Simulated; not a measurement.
## Mo wire along [111], 4 atoms a period: bands by functional and under strain

Wanted: the relaxed geometry and the bands of the Mo wire along [111], 4 atoms a period.

Method: DFT PBE, plane waves, PAW; relaxation of a wire's period, in the first sound run; inputs show where later runs differ.

**1. Set-up**

The cell holds 4 atoms: 4 Mo. Cell: a = 9.034 Å, b = 10.670 Å, c = 2.737 Å, α = 90.0°, β = 90.0°, γ = 90.0°. Vacuum lies along a and b. The structure's axis is c.

**2. The relaxed wire**

Band widths follow the bond lengths, so the wire is relaxed first. The atoms and the third cell vector are free; the box across stays fixed as vacuum. A Fermi-Dirac smearing is set since the result may be a metal. The pressure printed is a third of the stress's trace over the whole box, vacuum included; only the stress along the axis is relaxed.

File input.yaml:

```yaml
crystal:
  lattice:
    - [9.034, 0.0, 0.0]
    - [0.0, 10.67, 0.0]
    - [0.0, 0.0, 2.736640276]
  atoms:
    - { symbol: Mo, position: [0.376355988, 0.439556195, 0.0] }
    - { symbol: Mo, position: [0.376355988, 0.681367741, 0.333333333] }
    - { symbol: Mo, position: [0.623694646, 0.318650422, 0.333333333] }
    - { symbol: Mo, position: [0.623694646, 0.560461968, 0.666666667] }
kpoints:
  mp_grid: { grid: [1, 1, 30] }
scf:
  occupations: { method: fermi_dirac, width: 0.05 }
hamiltonian:
  xc: pbe
relax:
  cell: { fix: [a, b, alpha, beta, gamma] }
  max_steps: 60
```

Started as:

```
> dft run input.yaml --threads 8 --pin off --max-ram 16384MiB --backend cpu --events-out ev --progress --plain --runs-dir out
```

Numbers of over 12 decimals in the logs are rounded to 6 here.

The log of the run:

```text
Engine: dft, aarch64-unknown-linux-gnu
Pseudopotentials: kind: paw
Pseudopotential: Mo, paw, valence charge 14, recommended cutoff 420 eV (normal), Mo.paw
Functional definition: PBE
  parameter kappa = 0.804
  parameter beta = 0.066725
  exchange = pbe_x(kappa = kappa, mu = beta*pi^2/3)
  correlation = pbe_c(beta = beta)
Crystal: 4 atoms, lattice volume = 263.792 Å³
Basis set: ecut = 420 eV, 5189 PW (Γ), exchange–correlation on 128×144×40 points (8 copies of the dense FFT grid, shifted against one another)
Bands: 34, of which v1, the nominal top of the filled ones, is band 28 counted from 1 (27 counted from 0)
Symmetry: 2 space group operations
Space group: P-1 (ITA 2), of the structure as read, at distance tolerance 6.4e-5 Å
k-points: 16 of 30
Non-local potential: Mo, projectors of the file, l = 0: 3, l = 1: 2, l = 2: 2, l = 3: 1
PAW form: soft (Blöchl's): semilocal exchange-correlation on the pseudo side does not see the compensation charge
PAW one-centre angular grid: Mo, 590 points (default); XC on 64 Gauss nodes
Initial density: superposition of atomic densities (neutral atoms: chi_scale 0, normalization atom), corrected by the library's trained network
Initial wavefunctions: pseudopotential atomic-orbital guess
Functional: x = pbe(κ = 0.804, μ = 0.219515), c = pbe(β = 0.066725)
SCF iter   1: F=—  HF=-19813.976431 eV  |F-HF|=—  |Δ(HF+E_count)|=         —  Δρ=8.34e-3  dr2=4.66e-1  ethr=1.77e-3  ⟨swp⟩=7.4  Hψ=2474  notcnv=0
preconditioner: auto → LDOS  [metal: Δε(μ)=0.016 eV  Ē_g=2.614 eV  σ=0.050 eV  W_gap=0.08  n_scr=32 (ndim 8)  ℏωp=11.2 eV  f_vac=0.540  D(μ)=8.50/eV (n_scr^D=56)  β→1.0]
SCF iter   2: F=—  HF=-19813.970074 eV  |F-HF|=—  |Δ(HF+E_count)|=   6.36e-3  Δρ=4.40e-3  dr2=1.02e-1  ethr=8.31e-4  ⟨swp⟩=2.0  Hψ=732  notcnv=0
SCF iter   3: F=—  HF=-19813.963582 eV  |F-HF|=—  |Δ(HF+E_count)|=   6.49e-3  Δρ=1.36e-3  dr2=1.14e-2  ethr=1.83e-4  ⟨swp⟩=2.0  Hψ=770  notcnv=0
SCF iter   4: F=—  HF=-19813.963112 eV  |F-HF|=—  |Δ(HF+E_count)|=   4.71e-4  Δρ=2.80e-4  dr2=4.62e-4  ethr=2.03e-5  ⟨swp⟩=1.7  Hψ=584  notcnv=0
SCF iter   5: F=—  HF=-19813.963129 eV  |F-HF|=—  |Δ(HF+E_count)|=   1.76e-5  Δρ=9.45e-5  dr2=5.17e-5  ethr=8.25e-7  ⟨swp⟩=2.1  Hψ=759  notcnv=0
SCF iter   6: F=—  HF=-19813.963261 eV  |F-HF|=—  |Δ(HF+E_count)|=   1.31e-4  Δρ=4.17e-5  dr2=2.28e-5  ethr=9.22e-8  ⟨swp⟩=2.3  Hψ=955  notcnv=0
SCF iter   7: F=—  HF=-19813.963260 eV  |F-HF|=—  |Δ(HF+E_count)|=   1.11e-6  Δρ=1.22e-5  dr2=6.41e-7  ethr=4.07e-8  ⟨swp⟩=2.0  Hψ=738  notcnv=0
SCF iter   8: F=—  HF=-19813.963260 eV  |F-HF|=—  |Δ(HF+E_count)|=   5.34e-7  Δρ=5.39e-6  dr2=2.20e-7  ethr=1.79e-10  ⟨swp⟩=5.4  Hψ=2150  notcnv=0
SCF iter   9: F=-19813.963260 eV  HF=-19813.963260 eV  |F-HF|=1.80e-8  |Δ(HF+E_count)|=   4.41e-8  Δρ=2.26e-6  dr2=3.33e-8  ethr=1.79e-10  ⟨swp⟩=4.8  Hψ=1760  notcnv=0
SCF 1 converged in 9 iterations: F = -19813.963260 eV  dr2 = 3.33e-8
  greatest PAW one-centre occupation: 0.998 electrons in one spin orbital (limit 2), on the Mo atom at site 2 (counted from 0), in its partial waves of l = 0
relax step   1: F+E_penalty+E_count = -19813.96326026 eV  Δ(F+E_penalty+E_count) = +0.000e0 eV  max|allowed force component| = 2.751e0 eV/Å  Δτ_max = 0.0000 Å  P = -7.241 GPa  Ω = 263.792 Å³  fix = [a, b, alpha, beta, gamma]  reactions: a -5.618, b -7.588 GPa; alpha +0.553, beta +0.952, gamma -1.820 GPa/rad  (9 SCF iters, dr2 threshold 1.00e-7 eV, accepted)
Crystal: 4 atoms, lattice volume = 257.970 Å³
Basis set: ecut = 420 eV, 5081 PW (Γ), exchange–correlation on 128×144×40 points (8 copies of the dense FFT grid, shifted against one another)
Initial density: handed on by an earlier stage of this run
Initial wavefunctions: those handed on with the density
SCF iter   1: F=—  HF=-19815.624010 eV  |F-HF|=—  |Δ(HF+E_count)|=         —  Δρ=1.79e-2  dr2=2.12e0  ethr=3.10e-3  ⟨swp⟩=10.1  Hψ=2797  notcnv=0
preconditioner: auto → LDOS  [metal: Δε(μ)=0.009 eV  Ē_g=3.411 eV  σ=0.050 eV  W_gap=0.05  n_scr=32 (ndim 8)  ℏωp=11.3 eV  f_vac=0.577  D(μ)=7.91/eV (n_scr^D=42)  β→1.0]
SCF iter   2: F=—  HF=-19815.973148 eV  |F-HF|=—  |Δ(HF+E_count)|=   3.49e-1  Δρ=2.23e-2  dr2=5.08e0  ethr=3.10e-3  ⟨swp⟩=3.0  Hψ=1030  notcnv=0  recentre
SCF iter   3: F=—  HF=-19815.478721 eV  |F-HF|=—  |Δ(HF+E_count)|=   4.94e-1  Δρ=6.50e-3  dr2=3.27e-1  ethr=3.10e-3  ⟨swp⟩=3.1  Hψ=951  notcnv=0
SCF iter   4: F=—  HF=-19815.455846 eV  |F-HF|=—  |Δ(HF+E_count)|=   2.29e-2  Δρ=1.13e-3  dr2=1.21e-2  ethr=5.85e-4  ⟨swp⟩=2.1  Hψ=752  notcnv=0
SCF iter   5: F=—  HF=-19815.455953 eV  |F-HF|=—  |Δ(HF+E_count)|=   1.07e-4  Δρ=3.67e-4  dr2=1.21e-3  ethr=2.17e-5  ⟨swp⟩=2.0  Hψ=735  notcnv=0
SCF iter   6: F=—  HF=-19815.456051 eV  |F-HF|=—  |Δ(HF+E_count)|=   9.76e-5  Δρ=2.61e-4  dr2=5.51e-4  ethr=2.15e-6  ⟨swp⟩=2.1  Hψ=722  notcnv=0
SCF iter   7: F=—  HF=-19815.456029 eV  |F-HF|=—  |Δ(HF+E_count)|=   2.17e-5  Δρ=6.98e-5  dr2=5.19e-5  ethr=9.83e-7  ⟨swp⟩=1.7  Hψ=623  notcnv=0
SCF iter   8: F=—  HF=-19815.456199 eV  |F-HF|=—  |Δ(HF+E_count)|=   1.70e-4  Δρ=2.51e-5  dr2=3.83e-6  ethr=9.28e-8  ⟨swp⟩=2.1  Hψ=803  notcnv=0
SCF iter   9: F=-19815.456199 eV  HF=-19815.456199 eV  |F-HF|=1.42e-7  |Δ(HF+E_count)|=   3.67e-7  Δρ=7.22e-6  dr2=1.23e-7  ethr=7.14e-10  ⟨swp⟩=3.8  Hψ=2498  notcnv=0
SCF 2 converged in 9 iterations: F = -19815.456199 eV  dr2 = 1.23e-7
  greatest PAW one-centre occupation: 0.999 electrons in one spin orbital (limit 2), on the Mo atom at site 2 (counted from 0), in its partial waves of l = 0
relax step   2: F+E_penalty+E_count = -19815.45619928 eV  Δ(F+E_penalty+E_count) = -1.493e0 eV  max|allowed force component| = 7.115e-1 eV/Å  Δτ_max = 0.1950 Å  P = -0.099 GPa  Ω = 257.970 Å³  energy of the carried Pulay correction = +3.265e-4 eV  fix = [a, b, alpha, beta, gamma]  reactions: a +0.403, b -0.882 GPa; alpha +0.538, beta +0.897, gamma -1.158 GPa/rad  (9 SCF iters, dr2 threshold 4.00e-7 eV, accepted)
Crystal: 4 atoms, lattice volume = 258.553 Å³
Basis set: ecut = 420 eV, 5085 PW (Γ), exchange–correlation on 128×144×40 points (8 copies of the dense FFT grid, shifted against one another)
iter 1 solved again at ethr=6.18e-4 eV; its pass at ethr=3.10e-3 eV (dr2=3.46e-1 eV) is discarded
SCF iter   1: F=—  HF=-19815.604661 eV  |F-HF|=—  |Δ(HF+E_count)|=         —  Δρ=8.39e-3  dr2=3.60e-1  ethr=6.18e-4  ⟨swp⟩=1.2  Hψ=2791  notcnv=0
preconditioner: auto → LDOS  [metal: Δε(μ)=0.014 eV  Ē_g=3.396 eV  σ=0.050 eV  W_gap=0.07  n_scr=32 (ndim 8)  ℏωp=11.3 eV  f_vac=0.578  D(μ)=7.14/eV (n_scr^D=36)  β→1.0]
[...]
relax step   7: F+E_penalty+E_count = -19815.61287951 eV  Δ(F+E_penalty+E_count) = -2.282e-3 eV  max|allowed force component| = 4.870e-2 eV/Å  Δτ_max = 0.0836 Å  P = +0.093 GPa  Ω = 262.979 Å³  energy of the carried Pulay correction = +4.519e-5 eV  fix = [a, b, alpha, beta, gamma]  reactions: a +0.102, b +0.066 GPa; alpha +0.012, beta +0.006, gamma -0.040 GPa/rad  (9 SCF iters, dr2 threshold 2.23e-7 eV, accepted)
relax step   8: F+E_penalty+E_count = -19815.60640184 eV  Δ(F+E_penalty+E_count) = +6.478e-3 eV  max|allowed force component| = 3.436e-1 eV/Å  Δτ_max = 0.1953 Å  P = -0.615 GPa  Ω = 264.116 Å³  energy of the carried Pulay correction = -1.793e-5 eV  fix = [a, b, alpha, beta, gamma]  (10 SCF iters, dr2 threshold 1.48e-7 eV, rejected (line search))
relax step   9: F+E_penalty+E_count = -19815.61397977 eV  Δ(F+E_penalty+E_count) = -1.100e-3 eV  max|allowed force component| = 2.670e-2 eV/Å  Δτ_max = 0.0653 Å  P = +0.021 GPa  Ω = 263.471 Å³  energy of the carried Pulay correction = +1.782e-5 eV  fix = [a, b, alpha, beta, gamma]  reactions: a +0.008, b +0.081 GPa; alpha +0.027, beta +0.032, gamma +0.027 GPa/rad  (13 SCF iters, accepted)
relax step  10: F+E_penalty+E_count = -19815.61426342 eV  Δ(F+E_penalty+E_count) = -2.836e-4 eV  max|allowed force component| = 1.073e-1 eV/Å  Δτ_max = 0.0849 Å  P = -0.147 GPa  Ω = 263.637 Å³  energy of the carried Pulay correction = +8.646e-6 eV  fix = [a, b, alpha, beta, gamma]  reactions: a -0.132, b -0.099 GPa; alpha +0.020, beta +0.035, gamma +0.006 GPa/rad  (10 SCF iters, dr2 threshold 4.46e-8 eV, accepted)
relax step  11: F+E_penalty+E_count = -19815.61468507 eV  Δ(F+E_penalty+E_count) = -4.217e-4 eV  max|allowed force component| = 2.746e-2 eV/Å  Δτ_max = 0.0255 Å  P = -0.028 GPa  Ω = 263.501 Å³  energy of the carried Pulay correction = +1.615e-5 eV  fix = [a, b, alpha, beta, gamma]  reactions: a -0.012, b +0.002 GPa; alpha +0.019, beta +0.025, gamma -0.007 GPa/rad  (7 SCF iters, dr2 threshold 4.00e-7 eV, accepted)
relax step  12: F+E_penalty+E_count = -19815.61499832 eV  Δ(F+E_penalty+E_count) = -3.133e-4 eV  max|allowed force component| = 7.281e-3 eV/Å  Δτ_max = 0.0318 Å  P = +0.024 GPa  Ω = 263.336 Å³  energy of the carried Pulay correction = +2.535e-5 eV  fix = [a, b, alpha, beta, gamma]  reactions: a +0.028, b +0.049 GPa; alpha +0.036, beta +0.013, gamma -0.017 GPa/rad  (8 SCF iters, dr2 threshold 4.71e-8 eV, accepted)
relax step  13: F+E_penalty+E_count = -19815.61511061 eV  Δ(F+E_penalty+E_count) = -1.123e-4 eV  max|allowed force component| = 3.716e-2 eV/Å  Δτ_max = 0.0790 Å  P = -0.019 GPa  Ω = 263.049 Å³  energy of the carried Pulay correction = +4.131e-5 eV  fix = [a, b, alpha, beta, gamma]  reactions: a +0.012, b -0.048 GPa; alpha -0.019, beta +0.048, gamma -0.016 GPa/rad  (13 SCF iters, accepted)
relax step  14: F+E_penalty+E_count = -19815.61527270 eV  Δ(F+E_penalty+E_count) = -1.621e-4 eV  max|allowed force component| = 8.649e-3 eV/Å  Δτ_max = 0.0200 Å  P = +0.011 GPa  Ω = 263.144 Å³  energy of the carried Pulay correction = +3.601e-5 eV  fix = [a, b, alpha, beta, gamma]  reactions: a +0.012, b +0.025 GPa; alpha +0.028, beta +0.026, gamma -0.013 GPa/rad  (7 SCF iters, dr2 threshold 8.63e-8 eV, accepted)
Initial wavefunctions: pseudopotential atomic-orbital guess (no wavefunctions were taken with the density)
iter 1 solved again at ethr=3.90e-7 eV; its pass at ethr=3.10e-3 eV (dr2=2.18e-4 eV) is discarded
SCF iter   1: F=—  HF=-19815.615108 eV  |F-HF|=—  |Δ(HF+E_count)|=         —  Δρ=5.86e-6  dr2=1.01e-7  ethr=3.90e-7  ⟨swp⟩=4.0  Hψ=4001  notcnv=0
eigensolver tolerance schedule: the retry pair's looser diagonalisation over-reported the residual by 2166.60 of it (diagonalisation noise at 0.37 of the residual, at the tolerance the schedule requests for it); recorded, not acted on — ethr = c·dr2/N_el stays at c = 1.0e-1
preconditioner: auto → LDOS  [metal: Δε(μ)=0.027 eV  Ē_g=3.346 eV  σ=0.050 eV  W_gap=0.13  n_scr=32 (ndim 8)  ℏωp=11.2 eV  f_vac=0.580  D(μ)=4.97/eV (n_scr^D=26)  β→1.0]
SCF iter   2: F=—  HF=-19815.615229 eV  |F-HF|=—  |Δ(HF+E_count)|=   1.21e-4  Δρ=3.70e-6  dr2=9.58e-8  ethr=1.80e-10  ⟨swp⟩=3.7  Hψ=1366  notcnv=0
SCF iter   3: F=—  HF=-19815.615229 eV  |F-HF|=—  |Δ(HF+E_count)|=   8.11e-9  Δρ=1.94e-6  dr2=4.35e-8  ethr=1.71e-10  ⟨swp⟩=2.2  Hψ=911  notcnv=0
SCF iter   4: F=—  HF=-19815.615229 eV  |F-HF|=—  |Δ(HF+E_count)|=  5.46e-11  Δρ=2.28e-6  dr2=3.68e-8  ethr=7.77e-11  ⟨swp⟩=2.0  Hψ=736  notcnv=0
SCF iter   5: F=—  HF=-19815.615229 eV  |F-HF|=—  |Δ(HF+E_count)|=   1.79e-9  Δρ=5.17e-7  dr2=1.47e-9  ethr=6.56e-11  ⟨swp⟩=1.7  Hψ=596  notcnv=0
SCF iter   6: F=—  HF=-19815.615229 eV  |F-HF|=—  |Δ(HF+E_count)|=  1.09e-11  Δρ=1.90e-7  dr2=1.39e-10  ethr=2.62e-12  ⟨swp⟩=2.0  Hψ=750  notcnv=0
SCF iter   7: F=-19815.615229 eV  HF=-19815.615229 eV  |F-HF|=2.55e-11  |Δ(HF+E_count)|=  4.37e-11  Δρ=5.14e-8  dr2=8.02e-12  ethr=1.00e-12  ⟨swp⟩=5.2  Hψ=2115  notcnv=0
SCF 15 converged in 7 iterations: F = -19815.615229 eV  dr2 = 8.02e-12
relax step  15: F+E_penalty+E_count = -19815.61522895 eV  Δ(F+E_penalty+E_count) = +4.375e-5 eV  max|allowed force component| = 8.654e-3 eV/Å  Δτ_max = 0.0000 Å  P = +0.013 GPa  Ω = 263.144 Å³  fix = [a, b, alpha, beta, gamma]  reactions: a +0.014, b +0.027 GPa; alpha +0.028, beta +0.026, gamma -0.012 GPa/rad  stress off target by 1.63e-3 GPa on what of the cell is left free  SCF on the basis re-selected at this cell (its energy is not comparable with the rows above)  (7 SCF iters)
basis re-selected at this cell: Δ(F+E_penalty+E_count) = +4.375e-5 eV, ΔP = +0.002 GPa vs the last step (what re-selecting the basis moved, of the pressure what is left beyond the Pulay correction that the steps carried, after the strain that the cell walked since its last selection, with what the two solves' SCF thresholds leave and, on support functions, any second-order correction that the steps lacked; it is no m [...]
SCF converged after 7 iterations
Free energy (F): -19815.615229 eV
Harris-Foulkes:  -19815.615229 eV  (|F-HF|=2.55e-11)
Internal energy: -19815.573975 eV  (E = F + TS)
E sigma→0 (E₀):  -19815.594602 eV
Entropy (-TS):   -0.041254 eV (-10.314 meV/atom)
Fermi energy:    2.259408 eV
--- Per-component energies (eV) ---
  E_band       = -1255.247429
  E_kinetic    = 1764.049702
  E_local      = -18117.782854  (includes V_loc(G=0)·N_el)
  E_nonlocal   = 583.805205
  E_hartree    = 8001.167300
  E_xc         = -726.690211
  E_vxc        = -905.967894  (∫ρ·V_xc dr)
  E_paw        = -12809.078199  (= ΣΔE_a)
  E_vpaw       = -581.686203  (= ΣTr[D̂ρ^β])
  E_aug_tail   = 0.000179  (compensation charges beyond the density's cutoff)
  E_ewald      = 1488.954903
  E_smearing   = -0.041254  (= −TS)
  E_closure    = -0.000000  (closes the sum)
  Σ components = -19815.615229   (vs F -19815.615229, Δ=0.00e0)
--- Forces (eV/Å), atoms counted from 1 ---
  atom   1  Mo     0.00865407     0.00099978     0.00542399
  atom   2  Mo     0.00555075    -0.00792572    -0.00175131
  atom   3  Mo    -0.00555075     0.00792572     0.00175131
  atom   4  Mo    -0.00865407    -0.00099978    -0.00542399
  max |Σ_I F_I| component: 2.17e-19 eV/Å
--- Stress (GPa, compression-positive) ---
        0.014006       0.012173      -0.026201
        0.012173       0.027469      -0.028048
       -0.026201      -0.028048      -0.001633
  P = ⅓ Tr σ = 0.0133 GPa (0.133 kbar)
--- Relaxed structure (14 steps of the walk, 13 accepted, 1 SCFs on fresh bases) ---
  F+E_penalty+E_count = -19815.61522895 eV   max|allowed force component| = 8.654e-3 eV/Å   (the final SCF, on the basis selected at the relaxed cell)
  cell:  # Å, volume = 263.1438 Å³
    - [9.034, 0, 0]
    - [0, 10.67, 0]
    - [0, 0, 2.729912]
  atoms:
    - { symbol: Mo, position: [0.378730, 0.460832, 0.048568] }
    - { symbol: Mo, position: [0.422796, 0.671653, 0.332415] }
    - { symbol: Mo, position: [0.577255, 0.328347, 0.334252] }
    - { symbol: Mo, position: [0.621321, 0.539168, 0.618099] }
```

Elapsed: 35 s, on 8 threads of Arm Neoverse N1, shared host; peak memory 0.78 GiB; 4.1 min of CPU time.

Relaxation path:

```csv
step,energy less that of the first step (eV),largest force component (eV/Å),pressure (GPa),volume (Å³)
1,0.0000,2.7506,-7.24,263.79
2,-1.4929,0.7115,-0.10,257.97
3,-1.6166,0.3983,0.61,258.55
4,-1.6383,0.2415,0.25,260.42
5,-1.6452,0.0924,0.02,261.17
6,-1.6473,0.0597,0.16,262.34
7,-1.6496,0.0487,0.09,262.98
8,-1.6431,0.3436,-0.61,264.12
9,-1.6507,0.0267,0.02,263.47
10,-1.6510,0.1073,-0.15,263.64
11,-1.6514,0.0275,-0.03,263.50
12,-1.6517,0.0073,0.02,263.34
13,-1.6519,0.0372,-0.02,263.05
14,-1.6520,0.0086,0.01,263.14
15*,-1.6520,0.0087,0.01,263.14
```

Relaxation steps marked * repeat the geometry before them on a plane-wave basis chosen anew for their cell, so energy and pressure can jump there. Relaxation step 8 was tried and not accepted.

Forces are held to the 2 operations that the run works with; a distortion that breaks them can't arise in this run.

```csv
cell as run,before,after,change
c (Å),2.737,2.730,-0.2 %
```

The atoms that moved most (Å, along periodic axes as changes of fractional coordinates times the final cell, across vacuum about the mean position):

```csv
atom,dx,dy,dz,length
Mo3,-0.420,0.104,0.003,0.432
Mo2,0.420,-0.104,-0.003,0.432
Mo4,-0.021,-0.227,-0.133,0.264
Mo1,0.021,0.227,0.133,0.264
```

Numbers from this step:

| Property | Result |
| --- | --- |
| energy at zero smearing | -19815.5946 eV |
| cell length along the wire | 2.730 Å |

The cell's length comes to 2.730 Å with spin left out.

(Continued in part 2 of 3.)

[Logs are printed without paths, hosts, clocks, repeated set-up lines and the standing remarks that a program may print on its own settings, such as how far it seeks lower states.]

[Hosts, paths, dates, database ids (printed as entryN), source tags and the programs' standing remarks are cut or masked in the printed files.]
